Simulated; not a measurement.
**Quasiparticle gap of MoS2 (P6_3/mmc)**

How far does one-shot GW move the HSE06 gap of MoS2 (P6_3/mmc)?

Program: the unnamed code. Level of theory: HSE06, then G0W0 on it, plane waves, PAW. Results are calculated unless marked as measured.

The database entry behind the starting cell differs from later determinations by our own check (about 0.3 % long), so it need not match the best structure at ambient conditions.

## 1. Set-up

The structure is hexagonal, space group P6_3/mmc (No. 194). The conventional cell has a = 3.169 Å, b = 3.169 Å, c = 12.324 Å, α = 90.00°, β = 90.00°, γ = 120.00°. Mo has 6 S at 2.41 Å nearest. S has 3 Mo at 2.41 Å nearest. Farther neighbours and most contacts between anions are not listed.

Coordinates:

```cif
data_structure
_symmetry_space_group_name_H-M 'P 1'
_symmetry_Int_Tables_number 1
_cell_length_a 3.1690
_cell_length_b 3.1690
_cell_length_c 12.3240
_cell_angle_alpha 90.000
_cell_angle_beta 90.000
_cell_angle_gamma 120.000
_cell_volume 107.18
loop_
_atom_site_label
_atom_site_type_symbol
_atom_site_fract_x
_atom_site_fract_y
_atom_site_fract_z
_atom_site_occupancy
Mo1 Mo 0.33333 0.66667 0.25000 1
Mo2 Mo 0.66667 0.33333 0.75000 1
S3 S 0.33333 0.66667 0.62300 1
S4 S 0.66667 0.33333 0.12300 1
S5 S 0.33333 0.66667 0.87700 1
S6 S 0.66667 0.33333 0.37700 1
```

The cell and positions come from the Crystallography Open Database and are kept as given unless a step says otherwise.

The logs state that the PAW files were generated under PBE.

## 2. The starting point: HSE06

HSE06 mixes in a quarter of exact exchange at short range.

This step: DFT, HSE06, plane waves, PAW; PAW set soft_1.

Contents of input.yaml:

```yaml
crystal:
  lattice:
    - [3.169, 0.0, 0.0]
    - [-1.5845, 2.7444345046, 0.0]
    - [0.0, 0.0, 12.324]
  atoms:
    - { symbol: Mo, position: [0.3333333333, 0.6666666667, 0.25] }
    - { symbol: Mo, position: [0.6666666667, 0.3333333333, 0.75] }
    - { symbol: S, position: [0.3333333333, 0.6666666667, 0.623] }
    - { symbol: S, position: [0.6666666667, 0.3333333333, 0.123] }
    - { symbol: S, position: [0.3333333333, 0.6666666667, 0.877] }
    - { symbol: S, position: [0.6666666667, 0.3333333333, 0.377] }
kpoints:
  mp_grid: { grid: [6, 6, 2] }
  band_path:
    path:
      - [0.0, 0.0, 0.0]
      - [0.5, 0.0, 0.0]
      - [0.33333333, 0.33333333, 0.0]
      - [0.0, 0.0, 0.5]
      - [0.5, 0.0, 0.5]
      - [0.33333333, 0.33333333, 0.5]
      - [0.1666666667, 0.1666666667, 0.0]
    npoints: 1
hamiltonian:
  xc: hse06
  pseudopotentials: { kind: paw, paw: { folder: soft_1 } }
scf:
  occupations: { method: fixed }
  n_extra_bands: 6
output:
  eigenvalues: true
  write_density: true
  write_potential: true
  elf: true
  volumetric_format: npy
```

The run is started by

```console
> dft run input.yaml --threads 4 --pin off --max-ram 138240MiB --backend cuda --events-out ev --progress --plain --runs-dir out --devices 1 --max-vram 26GiB
```

Numbers of over 12 decimals in the logs are rounded to 6 here.

Log:

```text
scf.n_extra_bands = 6 over 26 filled bands (N_el = 52.0): the run solves 32 bands
GPUs: using 1 of 1 available (devices: 1).
Engine: dft, x86_64-unknown-linux-gnu
Pseudopotentials: kind: paw
Pseudopotential: Mo, paw, valence charge 14, recommended cutoff 420 eV (normal), soft_1/Mo.paw
Pseudopotential: S, paw, valence charge 6, recommended cutoff 420 eV (normal), soft_1/S.paw
Functional definition: HSE06
  parameter a = 0.25
  parameter omega = 0.11/bohr
  exchange = pbe_x - a*pbe_x_sr(omega) + a*exact_x_sr(omega)
  correlation = pbe_c
davidson cushion auto → on  (no smearing: the cushion is to keep the highest requested band from converging to the state above it; pin scf.eigensolver.cushion to override)
device memory: the entry about to start is reckoned to put 1.1 GiB on a device that reports 67.4 GiB free (of which the cap on the GPU budget leaves the run 26.0 GiB)
GPU FFT provider: cuFFT
GPU libraries: cuBLAS 13.8.2, cuFFT 12.4.0, cuSOLVER 12.3.4
Crystal: 6 atoms, lattice volume = 107.183 Å³
Basis set: ecut = 420 eV, 2081 PW (Γ)
Bands: 32, of which v1, the nominal top of the filled ones, is band 26 counted from 1 (25 counted from 0)
Symmetry: 24 space group operations
Space group: P63/mmc (ITA 194), of the structure as read, at distance tolerance 4.8e-5 Å
k-points: 14 of 72
Non-local potential: Mo, projectors of the file, l = 0: 3, l = 1: 2, l = 2: 2, l = 3: 1
Non-local potential: S, projectors of the file, l = 0: 2, l = 1: 2, l = 2: 1
PAW form: soft (Blöchl's): semilocal exchange-correlation on the pseudo side does not see the compensation charge
PAW frozen core: Mo, regenerated for the run's functional, and the local potential with it (the file was generated under x = pbe(κ = 0.804, μ = 0.219515), c = pbe(β = 0.066725))
PAW frozen core: S, regenerated for the run's functional, and the local potential with it (the file was generated under x = pbe(κ = 0.804, μ = 0.219515), c = pbe(β = 0.066725))
PAW one-centre angular grid: Mo, 590 points (default); XC on 64 Gauss nodes
PAW one-centre angular grid: S, 110 points (default); XC on 64 Gauss nodes
Initial density: superposition of atomic densities (chi_scale 0.1, normalization cell, long waves kept (reshape's long-wave potential 0.07 eV rms))
Initial wavefunctions: pseudopotential atomic-orbital guess
GPU buffer pool allocated for 51840 grid points (all kernels)
GPU transforms: local potential and band sums: pruned to the plane-wave sphere, on 24×24×90
Functional: x = pbe(κ = 0.804, μ = 0.219515), c = pbe(β = 0.066725), warm-up for x = pbe(κ = 0.804, μ = 0.219515) + 0.25 (exact − pbe) at short range (hse, ω = 0.207870 Å⁻¹), c = pbe(β = 0.066725); HSE06 as pw.x's `hse` composes it (authors' and Libxc's form: `xc: wpbeh`)
SCF iter   1: F=—  HF=-13527.047969 eV  |F-HF|=—  |Δ(HF+E_count)|=         —  Δρ=6.11e-2  dr2=5.00e0  ethr=1.00e-1  ⟨swp⟩=4.0  Hψ=1357  notcnv=0
preconditioner: auto → none  [insulator: Δε(μ)=0.765 eV  Ē_g=8.182 eV  n_scr=26 (ndim 8)  ℏωp=21.5 eV  f_vac=0.001]
SCF iter   2: F=—  HF=-13525.962318 eV  |F-HF|=—  |Δ(HF+E_count)|=    1.09e0  Δρ=3.60e-2  dr2=2.54e0  ethr=9.62e-3  ⟨swp⟩=3.1  Hψ=1308  notcnv=0
SCF iter   3: F=—  HF=-13526.056859 eV  |F-HF|=—  |Δ(HF+E_count)|=   9.45e-2  Δρ=3.24e-2  dr2=3.14e0  ethr=4.89e-3  ⟨swp⟩=3.1  Hψ=1167  notcnv=0
SCF iter   4: F=—  HF=-13525.654609 eV  |F-HF|=—  |Δ(HF+E_count)|=   4.02e-1  Δρ=1.43e-2  dr2=3.89e-1  ethr=4.89e-3  ⟨swp⟩=2.1  Hψ=997  notcnv=0
iter 5 solved again at ethr=3.01e-6 eV; its pass at ethr=7.49e-4 eV (dr2=1.56e-3 eV) is discarded
SCF iter   5: F=—  HF=-13525.608636 eV  |F-HF|=—  |Δ(HF+E_count)|=   4.60e-2  Δρ=1.86e-3  dr2=1.59e-3  ethr=3.01e-6  ⟨swp⟩=4.1  Hψ=2434  notcnv=0  defer=1
SCF iter   6: F=—  HF=-13525.608609 eV  |F-HF|=—  |Δ(HF+E_count)|=   2.72e-5  Δρ=7.67e-4  dr2=6.35e-4  ethr=3.01e-6  ⟨swp⟩=2.9  Hψ=1026  notcnv=0
SCF iter   7: F=-13525.608517 eV  HF=-13525.608522 eV  |F-HF|=5.53e-6  |Δ(HF+E_count)|=   8.67e-5  Δρ=1.30e-4  dr2=1.15e-5  ethr=1.22e-6  ⟨swp⟩=2.9  Hψ=1021  notcnv=0
SCF 1 stopped early in 7 iterations: F = -13525.608517 eV  dr2 = 1.15e-5
  greatest PAW one-centre occupation: 0.999 electrons in one spin orbital (limit 2), on the Mo atom at site 1 (counted from 0), in its partial waves of l = 0
device memory: the entry about to start is reckoned to put 1.7 GiB (of the 1.8 GiB reckoned in all, the device holds 0.1 GiB already) on a device that reports 67.3 GiB free (of which the cap on the GPU budget leaves the run 25.9 GiB)
GPU FFT provider: cuFFT
GPU libraries: cuBLAS 13.8.2, cuFFT 12.4.0, cuSOLVER 12.3.4
Initial density: handed on by an earlier stage of this run
Initial wavefunctions: those handed on with the density
GPU buffer pool allocated for 51840 grid points (all kernels)
GPU transforms: local potential and band sums: pruned to the plane-wave sphere, on 24×24×90
Functional: x = pbe(κ = 0.804, μ = 0.219515) + 0.25 (exact − pbe) at short range (hse, ω = 0.207870 Å⁻¹), c = pbe(β = 0.066725); HSE06 as pw.x's `hse` composes it (authors' and Libxc's form: `xc: wpbeh`)
Exchange kernel: α = 0.2500, screened, ω = 0.2079 Å⁻¹, Wigner–Seitz truncation, v(0) = 1044.3486 eV·Å³, q-mesh 6×6×2, nearest image of the exchange supercell L = 19.01 Å, pair-density grid 15×15×54, without the augmentation charges, whose exchange is taken in its separable form by FFT convolution over the k-point mesh (sized by the pseudopotential files, 20×20×90 at the most), smooth part of the exact exchange by density-matrix convolution in up to 3.02 GiB of GPU memory as planned if the GPU has room (build and FFT work areas not counted)
Frozen-core exchange: fock
SCF iter   1: F=—  HF=-13531.670004 eV  |F-HF|=—  |Δ(HF+E_count)|=         —  Δρ=1.15e-2  dr2=2.84e-1  ethr=2.22e-7  ⟨swp⟩=7.1  Hψ=2631  notcnv=0
preconditioner: auto → none  [insulator: Δε(μ)=1.388 eV  Ē_g=9.212 eV  n_scr=26 (ndim 8)  ℏωp=21.5 eV  f_vac=0.015]
SCF iter   2: F=—  HF=-13531.611405 eV  |F-HF|=—  |Δ(HF+E_count)|=   5.86e-2  Δρ=1.46e-3  dr2=3.16e-3  ethr=2.22e-7  ⟨swp⟩=6.1  Hψ=2284  notcnv=0
SCF iter   3: F=—  HF=-13531.627544 eV  |F-HF|=—  |Δ(HF+E_count)|=   1.61e-2  Δρ=1.21e-3  dr2=1.41e-3  ethr=2.22e-7  ⟨swp⟩=5.0  Hψ=1885  notcnv=0
SCF iter   4: F=—  HF=-13531.627116 eV  |F-HF|=—  |Δ(HF+E_count)|=   4.29e-4  Δρ=2.29e-4  dr2=1.25e-4  ethr=2.22e-7  ⟨swp⟩=4.0  Hψ=1574  notcnv=0
SCF iter   5: F=—  HF=-13531.627924 eV  |F-HF|=—  |Δ(HF+E_count)|=   8.08e-4  Δρ=3.28e-4  dr2=1.76e-4  ethr=5.41e-8  ⟨swp⟩=4.1  Hψ=1649  notcnv=0
SCF iter   6: F=-13531.627881 eV  HF=-13531.627889 eV  |F-HF|=8.47e-6  |Δ(HF+E_count)|=   3.46e-5  Δρ=6.08e-5  dr2=1.23e-5  ethr=5.41e-8  ⟨swp⟩=3.1  Hψ=1281  notcnv=0
SCF 2 stopped early in 6 iterations: F = -13531.627881 eV  dr2 = 1.23e-5
hybrid outer 1: dexx = +2.073e-2 eV, tail = 6.39e-5 eV
GPU FFT provider: cuFFT
GPU libraries: cuBLAS 13.8.2, cuFFT 12.4.0, cuSOLVER 12.3.4
GPU buffer pool allocated for 51840 grid points (all kernels)
GPU transforms: local potential and band sums: pruned to the plane-wave sphere, on 24×24×90
Exchange kernel: α = 0.2500, screened, ω = 0.2079 Å⁻¹, Wigner–Seitz truncation, v(0) = 1044.3486 eV·Å³, q-mesh 6×6×2, nearest image of the exchange supercell L = 19.01 Å, pair-density grid 15×15×54, without the augmentation charges, whose exchange is taken in its separable form by FFT convolution over the k-point mesh (sized by the pseudopotential files, 20×20×90 at the most), smooth part of the exact exchange by density-matrix convolution in up to 3.02 GiB of GPU memory as planned if the GPU has room (build and FFT work areas not counted)
Frozen-core exchange: fock
SCF iter   1: F=—  HF=-13531.627875 eV  |F-HF|=—  |Δ(HF+E_count)|=         —  Δρ=1.16e-4  dr2=2.72e-5  ethr=6.15e-7  ⟨swp⟩=2.6  Hψ=1010  notcnv=0
preconditioner: auto → none  [insulator: Δε(μ)=1.444 eV  Ē_g=9.104 eV  n_scr=26 (ndim 8)  ℏωp=21.5 eV  f_vac=0.015]
iter 2 solved again at ethr=3.19e-10 eV; its pass at ethr=4.88e-8 eV (dr2=1.66e-7 eV) is discarded
SCF iter   2: F=—  HF=-13531.627870 eV  |F-HF|=—  |Δ(HF+E_count)|=   4.29e-6  Δρ=2.09e-5  dr2=9.24e-7  ethr=3.19e-10  ⟨swp⟩=3.8  Hψ=2496  notcnv=0
SCF iter   3: F=—  HF=-13531.627875 eV  |F-HF|=—  |Δ(HF+E_count)|=   4.07e-6  Δρ=1.37e-5  dr2=1.59e-7  ethr=3.08e-10  ⟨swp⟩=4.2  Hψ=1555  notcnv=0
SCF iter   4: F=-13531.627875 eV  HF=-13531.627875 eV  |F-HF|=7.31e-8  |Δ(HF+E_count)|=   3.29e-7  Δρ=6.69e-6  dr2=8.74e-8  ethr=1.59e-10  ⟨swp⟩=4.1  Hψ=1296  notcnv=0  defer=2
SCF 3 converged in 4 iterations: F = -13531.627875 eV  dr2 = 8.74e-8
hybrid outer 2: dexx = +6.379e-6 eV, tail = 1.96e-7 eV, Δε = 3.99e-3 eV (about 2.50e-4 eV left of the loop's levels)
device memory: the entry about to start is reckoned to put 0.6 GiB on a device that reports 71.0 GiB free (of which the cap on the GPU budget leaves the run 26.0 GiB)
NSCF: frozen V_eff on 7 k-points
hybrid SCF converged: 2 outer / 10 inner (+7 warm-up), last move |dexx| = 6.38e-6 eV, tail = 1.96e-7 eV
Stability not checked: this state was not tested for a lower state beside it, because the functional holds exact exchange (a hybrid, or Hartree-Fock), whose exchange loop this test does not read (fock_operator; see scf.lower_state_search)
Free energy (F): -13531.627875 eV
Frozen-core exchange: fock
Harris-Foulkes:  -13531.627875 eV  (|F-HF|=7.31e-8)
Internal energy: -13531.627875 eV  (E = F + TS)
E sigma→0 (E₀):  -13531.627875 eV
Fermi energy:    10.517079 eV
--- Per-component energies (eV) ---
  E_band       = -403.406680
  E_kinetic    = 1264.141212
  E_local      = -3896.188545  (includes V_loc(G=0)·N_el)
  E_nonlocal   = 428.313039
  E_hartree    = 1503.867790
  E_xc         = -569.636588
  E_vxc        = -616.466417  (∫ρ·V_xc dr)
  E_exx        = -128.766811  (= α·E_x^exact, valence–valence)
  E_paw        = -8870.889724  (= ΣΔE_a)
  E_vpaw       = -333.390870  (= ΣTr[D̂ρ^β])
  E_aug_tail   = 0.000090  (compensation charges beyond the density's cutoff)
  E_ewald      = -3261.216446
  E_core_change = -1.251891  (= ΣΔE_core)
  E_smearing   = -0.000000  (= −TS)
  E_closure    = 0.000000  (closes the sum)
  Σ components = -13531.627875   (vs F -13531.627875, Δ=1.82e-12)
--- Band table (eV; the first three rows and the last of 14) ---
  k-point 0: bands = [... 22 lower, 8.1896, 9.1006, 9.2673, 10.5171, 13.3394, 13.3394, 13.3709, 13.3709, ... 2 higher]
  k-point 1: bands = [... 22 lower, 8.1624, 8.1624, 10.2084, 10.2084, 13.3434, 13.3434, 13.3434, 13.3434, ... 2 higher]
  k-point 2: bands = [... 22 lower, 8.1971, 9.1315, 9.2011, 9.6733, 12.6395, 13.0197, 13.1042, 13.2370, ... 2 higher]
  k-point 13: bands = [... 22 lower, 7.2340, 7.2340, 9.8216, 9.8216, 12.0333, 12.0333, 13.5854, 13.5854, ... 2 higher]
```

It took 14 s on 1 × NVIDIA H100 80GB HBM3 (shared by 3 runs) with 4 threads of AMD EPYC 7R13 (Zen 3), shared host; peak memory 1.3 GiB; 25 s of CPU time.

Numbers from this step:

```
gap                     : 1.445 eV
valence top at          : Γ
conduction bottom at    : k = (0.167, 0.167, 0.000)
least direct gap        : 2.116 eV
exact-exchange fraction : 0.25
```

Over mesh and listed points the gap is 1.445 eV, from k = Γ to k = (0.167, 0.167, 0.000). The least direct gap found is 2.116 eV, at k = (0.333, 0.333, 0.000).

Electrostatic potential energy in the ac plane at fractional y = 0.333, with atoms of Mo and S within 0.2 Å of it. With pseudopotentials it is smooth inside the atoms' cores, unlike the true potential.

Ten even steps from '0' (-44 eV) to '9' (15 eV), each cell a mean:
```
9999999999999999
9999999999999999
8877889999999999
8888888888888888
8899987642222357
7899886200000015
7899886300000025
8888888765445678
8877888999999999
9888889999999999
9999999999999999
9999999999999999
9999999999999999
9999999865444678
8999997522332147
8999988632222357
8887888887667788
7655677889999988
7766678888888888
8888888765444678
8999987522332247
9999998632222257
9999999987667889
9999999999999999
```
Columns run along a (3.2 Å; values clipped at the 3rd and 97th percentile), rows up along c (12.3 Å). Atoms in or near the plane, at fractional coordinates: Mo at (0.67, 0.75), S at (0.67, 0.12), S at (0.67, 0.38).

ELF in the ac plane at fractional y = 0.333, with atoms of Mo and S within 0.2 Å of it. It is the smooth field of the valence electrons, not physical close to the nuclei.

Ten even steps from '_' (0.02) to '@' (0.93), each cell a mean:
```
..----==--::..__________________
**########**==::..__________::==
####%%%%####**==--........::==**
**##########++==::::::::::::--++
--==++++==--::::==++******==--::
..::::--::..--**####++++**##**==
..::----::::::==**##****####++--
==********++--::::--======--::--
############**==--::......::==**
####%%%%####**==::..____....--++
==**####**++--..____________..::
__........__________......______
..________..--++##%%@@@@%%%%**==
**::____..++##@@@@@@@@@@@@@@@@%%
##==....--**%%%%##--..__::++%%%%
**--....--++%%%%##++::::==##%%%%
--........::==****##****####**++
..::------::....::::::::::::::..
..::::::::::::::--========----::
==::......--**##%%##****##%%%%**
##==::..--**%%%%**::____..++%%%%
##--..__::**%%%%%%++====++##%%%%
==..____..--**%%@@@@@@@@@@@@@@##
____________..::==++******++--..
```
Columns run along a (3.2 Å), rows up along c (12.3 Å). Atoms in or near the plane, at fractional coordinates: Mo at (0.67, 0.75), S at (0.67, 0.12), S at (0.67, 0.38).

[end of part 1 of 3]

[Paths, hosts, dates, memory and timing lines, banners, echoed tables and standing remarks are left out of the program output.]

[Logs are printed without paths, hosts, clocks, repeated set-up lines and the standing remarks that a program may print on its own settings, such as how far it seeks lower states.]

[Runs of the session that timed out or met a known fault of the program may be left out.]

[Cells called generated may have been cut or substituted from an entry of the Crystallography Open Database or the Materials Project.]

[Hosts, paths, dates, database ids (printed as entryN), source tags and the programs' standing remarks are cut or masked in the printed files.]

[Where an RPA ε∞ is given, it is that of the G0W0 mesh and is not shown converged in it. Names of k-points follow the symmetry that the program found, which can be lower than the space group named. Band edges on a path are those of the sampled points; other points can move an edge, and change direct to indirect where valleys lie close.]

[Hybrid gaps are those of their k-mesh and are not shown converged in it.]
